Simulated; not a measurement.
InAs wire along [110], 10 atoms a period, H-terminated: electronic bands.

Level of theory: DFT PBE, plane waves, PAW; relaxation at a fixed period. Run with stretch 1.02, cutoff 420 eV, 1×1×14 k-mesh, Fermi-Dirac occupations, smearing width 0.05 eV, PAW set soft 2. Values taken over the cell's volume include its vacuum. The program's warnings: stress SCF threshold loose.

Electronic bands along the path, in eV, zero at the Fermi level; v1 is the highest filled band, c1 the lowest empty one:

| point | v4 | v3 | v2 | v1 | c1 | c2 | c3 | c4 |
| --- | --- | --- | --- | --- | --- | --- | --- | --- |
| Γ | -1.67 | -1.59 | -1.49 | -0.33 | 0.33 | 0.61 | 0.88 | 1.04 |
| halfway | -2.05 | -1.88 | -1.78 | -1.20 | 1.63 | 1.86 | 2.09 | 2.27 |
| Z | -2.21 | -2.06 | -2.04 | -1.66 | 1.53 | 1.90 | 1.91 | 2.24 |

**Question.** What does this show?

The 150 valence electrons fill 75 bands exactly, which allows a gap. On this path the gap is direct, 0.66 eV, with the valence top at Γ and the conduction bottom at Γ.

Measured cost: 4.9 min on 4 threads of Arm Neoverse V1, shared host (relaxation of atoms and bands, PBE, InAsH2, 20 atoms, k-mesh 1×1×14, cutoff 420 eV).

[Hosts, paths, dates, database ids (printed as entryN), source tags and the programs' standing remarks are cut or masked in the printed files.]
